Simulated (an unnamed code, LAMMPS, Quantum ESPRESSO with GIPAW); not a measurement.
# Melt-quench, DFT and GIPAW on a model amorphous hafnium silicate, part 2 of 2

LAMMPS, the unnamed code and Quantum ESPRESSO with GIPAW; PBE.

So far. Step 3 (Field gradients): ELF in the bc plane at fractional x = 0.393, with atoms of Hf and Si and O within 0.2 Å of it. It is the smooth field of the valence electrons, not physical close to the nuclei.

### Step 6. NMR parameters atom by atom

A spectrum shows classes of sites and no single atoms, so each atom is labelled by its neighbours.

To turn shieldings into shifts, lines fitted to measured solids are used. 29Si: δ = (307.6 − σ) / 1.246, zero at TMS, fitted to 11 measured sites in Al2Si2O5(OH)4, Al2SiO5, BaSiO3, Li2Si2O5, LiAlSi2O6, Mg3Si4O10(OH)2, Na2Si2O5, SiO2 and SrLi2SiO4 and others, with a scatter of 1.4 ppm (standard error over the points kept). Those crystals were relaxed in atoms and cell by the unnamed code on the PAW set used for this model (soft_1). The σ that goes into the line is σ_iso plus the shape term of a spherical sample, 6.6 ppm here. The silicon line rests on four-coordinate oxides alone. Of the shifts, some of 29Si (fitted from -108.5 to -68 ppm) lie beyond the fitted range, where the error can exceed the scatter.

The shieldings hold no macroscopic shape term. Neighbours count within bond cut-offs, each next neighbour once, also across a shared edge; Qn counts bridges to any network cation, and angles are those at anions between two network cations; modifiers count anions within a fixed reach (Li 2.6, Na and Ca 3.0, Sr 3.2, Ba 3.4, K 3.45 Å to O), and bonds to H stay out of an anion's mean; (×n) marks like atoms. Qn is a tetrahedron with n bridging anions; a number in brackets is a coordination number. C_Q is for 17O and 177Hf.

| atom | surroundings | further | mean bond (Å) | bridge angle (°) | σ_iso (ppm) | span (ppm) | δ_iso (ppm) | C_Q (MHz) | η_Q |
| --- | --- | --- | --- | --- | --- | --- | --- | --- | --- |
| Hf1 | Hf[5] | next 2 Hf, 4 Si (an anion bridges three) (a shared edge) | 2.037 | 151 | 4600 | 2097 | - | -3734.8 | 0.89 |
| Hf2 | Hf[5] | next 2 Hf, 4 Si (an anion bridges three) (a shared edge) | 2.086 | 151 | 4884 | 529 | - | 1540.1 | 0.47 |
| Hf3 | Hf[5] | next 2 Hf, 4 Si (an anion bridges three) (a shared edge) | 2.050 | 141 | 4683 | 1964 | - | 4045.2 | 0.50 |
| Si4 | Q4 | next 2 Hf, 2 Si | 1.644 | 150 | 434.6 | 31.6 | -107.2 | - | - |
| Si5 | Q4 | next 1 Hf, 3 Si | 1.634 | 151 | 438.2 | 25.6 | -110.1 | - | - |
| Si6 | Q4 | next 1 Hf, 3 Si | 1.625 | 134 | 420.6 | 27.5 | -96.0 | - | - |
| Si7 | Q4 | next 1 Hf, 3 Si | 1.647 | 136 | 427.2 | 47.3 | -101.3 | - | - |
| Si8 | Q4 | next 1 Hf, 3 Si | 1.631 | 149 | 437.6 | 52.4 | -109.6 | - | - |
| Si9 | Q4 | next 2 Hf, 2 Si | 1.639 | 154 | 439.6 | 23.4 | -111.2 | - | - |
| Si10 | Q4 | next 2 Hf, 3 Si (an anion bridges three) | 1.646 | 137 | 420.3 | 25.4 | -95.8 | - | - |
| Si11 | Q4 | next 2 Hf, 3 Si (an anion bridges three) | 1.627 | 151 | 431.9 | 27.9 | -105.1 | - | - |
| O12 | bridging Si-O-Si | - | 1.638 | 143 | 204.1 | 79.5 | - | -6.27 | 0.17 |
| O13 | bridging Hf-O-Si | - | 1.826 | 126 | 33.2 | 256.2 | - | -4.47 | 0.48 |
| O14 | bridging Si-O-Si | - | 1.627 | 150 | 211.9 | 80.3 | - | -6.52 | 0.14 |
| O15 | bridging Si-O-Si | - | 1.637 | 129 | 198.4 | 66.6 | - | -5.48 | 0.43 |
| O16 | bridging Si-O-Si | - | 1.622 | 171 | 204.5 | 84.6 | - | -6.66 | 0.11 |
| O17 | bridging Hf-O-Si | - | 1.809 | 125 | 17.8 | 232.8 | - | -3.09 | 0.39 |
| O18 | bridging Hf-O-Si | - | 1.788 | 154 | 36.3 | 302.5 | - | -3.83 | 0.24 |
| O19 | bridging Hf-O-Si | - | 1.794 | 143 | 37.6 | 325.1 | - | -4.12 | 0.11 |
| O20 | bridging Si-O-Si | - | 1.641 | 123 | 186.2 | 48.9 | - | -4.87 | 0.61 |
| O21 | O on 3 (HfHfSi) | - | 2.002 | - | 75.7 | 50.1 | - | -4.65 | 0.43 |
| O22 | bridging Si-O-Si | - | 1.638 | 156 | 199.7 | 78.8 | - | -6.57 | 0.14 |
| O23 | O on 3 (HfHfSi) | - | 2.035 | - | 76.8 | 143.9 | - | -3.86 | 0.90 |
| O24 | bridging Hf-O-Si | - | 1.778 | 166 | 34.1 | 374.4 | - | -4.32 | 0.09 |
| O25 | bridging Hf-O-Si | - | 1.794 | 148 | 25.5 | 363.5 | - | -4.00 | 0.29 |
| O26 | bridging Si-O-Si | - | 1.642 | 120 | 178.0 | 46.8 | - | -4.74 | 0.67 |
| O27 | O on 3 (HfHfHf) | - | 2.108 | - | -127.3 | 201.0 | - | -2.51 | 0.69 |
| O28 | bridging Si-O-Si | - | 1.652 | 159 | 204.2 | 83.2 | - | -7.20 | 0.19 |
| O29 | bridging Hf-O-Si | - | 1.796 | 144 | 56.9 | 269.5 | - | -4.38 | 0.09 |
| O30 | bridging Si-O-Si | - | 1.646 | 137 | 214.0 | 77.9 | - | -6.51 | 0.12 |
| O31 | bridging Si-O-Si | - | 1.604 | 167 | 217.9 | 88.0 | - | -6.38 | 0.11 |
| O32 | bridging Hf-O-Si | - | 1.817 | 172 | 79.6 | 311.7 | - | -4.42 | 0.19 |
| O33 | bridging Si-O-Si | - | 1.650 | 136 | 196.0 | 68.3 | - | -6.21 | 0.25 |

Gathered by surroundings (P_Q = |C_Q| (1 + η²/3)^½):

| nucleus | surroundings | atoms | scale | mean (ppm) | range (ppm) | mean P_Q (MHz) |
| --- | --- | --- | --- | --- | --- | --- |
| 29Si | Q4 | 8 | δ_iso | -104.5 | -111.2 to -95.8 | - |
| 17O | O on 3 (HfHfHf) | 1 | σ_iso | -127.3 | - | 2.70 |
| 17O | bridging Hf-O-Si | 8 | σ_iso | 40.1 | 17.8 to 79.6 | 4.13 |
| 17O | O on 3 (HfHfSi) | 2 | σ_iso | 76.2 | 75.7 to 76.8 | 4.57 |
| 17O | bridging Si-O-Si | 11 | σ_iso | 201.4 | 178.0 to 217.9 | 6.22 |
| 177Hf | Hf[5] | 3 | σ_iso | 4722 | 4600 to 4884 | 3335.23 |

Simulated spectrum: 29Si MAS at 30 kHz, 20 T (169.3 MHz), lines broadened by 4 ppm; rigid lattice, with dipolar and J couplings left out.

δ (ppm), intensity and a bar:
```
    -79.2       0.00 
    -80.6       0.00 
    -82.0       0.00 
    -83.3       0.00 
    -84.7       0.01 
    -86.1       0.01 
    -87.5       0.01 
    -88.9       0.02 
    -90.3       0.03 #
    -91.7       0.06 ##
    -93.1       0.20 ######
    -94.5       0.48 ##############
    -95.9       0.67 ####################
    -97.3       0.50 ###############
    -98.7       0.30 #########
   -100.1       0.33 ##########
   -101.5       0.40 ############
   -102.9       0.40 ############
   -104.3       0.47 ##############
   -105.7       0.60 ##################
   -107.1       0.71 #####################
   -108.4       0.86 ##########################
   -109.8       1.00 ##############################
   -110.0       1.00 ##############################
   -111.2       0.83 #########################
   -112.6       0.44 #############
   -114.0       0.16 #####
   -115.4       0.06 ##
   -116.8       0.03 #
   -118.2       0.02 
   -119.6       0.01 
   -121.0       0.01 
   -122.4       0.01 
   -123.8       0.01 
   -125.2       0.01 
   -126.6       0.00 
   -127.9       0.00
```

Well-separated maxima, weaker and overlapping ones left out (ppm: height): -95.9: 0.67, -110.0: 1.00.

### Step 7. Result

One setting is changed on the same model to see how far the values hang on it.

Mean and r.m.s. change of σ_iso (ppm) by element against the run above.

| run | Si mean | Si r.m.s. | O mean | O r.m.s. | Hf mean | Hf r.m.s. |
| --- | --- | --- | --- | --- | --- | --- |
| one k-point, (¼, ¼, ¼) | +0.6 | 0.9 | +0.3 | 3.3 | +3.6 | 15.8 |

### Step 8. Results

| Property | Result |
| --- | --- |
| non-bridging anions per network cation | 0.00 |
| 29Si in Q4 | 8 atoms, mean δ_iso -104.5 ppm |
| 17O, O on 3 (HfHfHf) | 1 atom, mean σ_iso -127.3 ppm, mean P_Q 2.70 MHz |
| 17O, bridging Hf-O-Si | 8 atoms, mean σ_iso 40.1 ppm, mean P_Q 4.13 MHz |
| 17O, O on 3 (HfHfSi) | 2 atoms, mean σ_iso 76.2 ppm, mean P_Q 4.57 MHz |
| 17O, bridging Si-O-Si | 11 atoms, mean σ_iso 201.4 ppm, mean P_Q 6.22 MHz |
| 177Hf, Hf with 5 neighbours | 3 atoms, mean σ_iso 4722 ppm, mean P_Q 3335.23 MHz |

What this shows: The 33 atoms fall into 6 classes of surroundings; 29Si covers δ_iso -111.2 to -95.8 ppm over Q4. Over the 8 sites of class Q4, δ_iso falls with the mean bridging angle, by 0.71 ppm for each degree (correlation -0.92; few points, so a rough guide). The cell grew by 5.6 % in volume. With one k-point, (¼, ¼, ¼) the shieldings of Hf move most, by 15.8 ppm r.m.s. A cell this small, quenched at 20 K/ps, samples local units but gives no reliable shares of them. The swapped cations sit on sites inherited from the quenched model, so the network has not adjusted to them beyond a local relaxation. In tests on four oxide crystals this set-up gave field gradients 4 to 9 % above those of a second PAW code at oxygen, and 6 % below at Al in corundum. Spin-orbit coupling is missing, which matters for the heavy atoms and their light neighbours. Semilocal functionals place the empty d states of Hf too low, which deshields neighbouring O and F too much. The k mesh (2×2×2, shifted) is coarse and was not converged for this cell.

Measured cost of this study's runs, whether or not they are used above (33 atoms), on shared hosts:

| program | run | level | formula | k-mesh | cutoff | hardware | wall time |
| --- | --- | --- | --- | --- | --- | --- | --- |
| LAMMPS | dynamics of 127667 steps in all | – | Zr3Si8O22 | – | – | 1 thread of Intel Xeon at 2.30GHz | – |
| unnamed code | cell relaxation | PBE | Hf3Si8O22 | 2×2×2 | 420 eV | 4 threads of Arm Neoverse V1 | 2.5 min |
| unnamed code | SCF and fields at the nuclei | PBE | Hf3Si8O22 | 2×2×2 | 420 eV | 4 threads of Arm Neoverse V1 | 22 s |
| Quantum ESPRESSO's pw.x | SCF | PBE | Hf3Si8O22 | 2×2×2 | 50 Ry | 4 MPI ranks of Arm Neoverse V1 | – |
| Quantum ESPRESSO's gipaw.x | NMR shieldings | PBE | Hf3Si8O22 | 2×2×2 | 50 Ry | 4 MPI ranks of Arm Neoverse V1 | – |
| Quantum ESPRESSO's pw.x | SCF | PBE | Hf3Si8O22 | 1×1×1 | 50 Ry | 4 MPI ranks of Arm Neoverse V1 | – |
| Quantum ESPRESSO's gipaw.x | NMR shieldings | PBE | Hf3Si8O22 | 1×1×1 | 50 Ry | 4 MPI ranks of Arm Neoverse V1 | – |

Each time is that of one step. Some steps read the files of earlier runs, which need not all be listed here.

[Logs are printed without paths, hosts, clocks, repeated set-up lines and the standing remarks that a program may print on its own settings, such as how far it seeks lower states.]

[Hosts, paths, dates, database ids (printed as entryN), source tags and the programs' standing remarks are cut or masked in the printed files.]

[Where a shifted k mesh is named, it is that of the shielding runs; field gradients and relaxations by the unnamed code can have run on the unshifted mesh.]

[This study's Quantum ESPRESSO runs used a patched development version (8.0dev).]
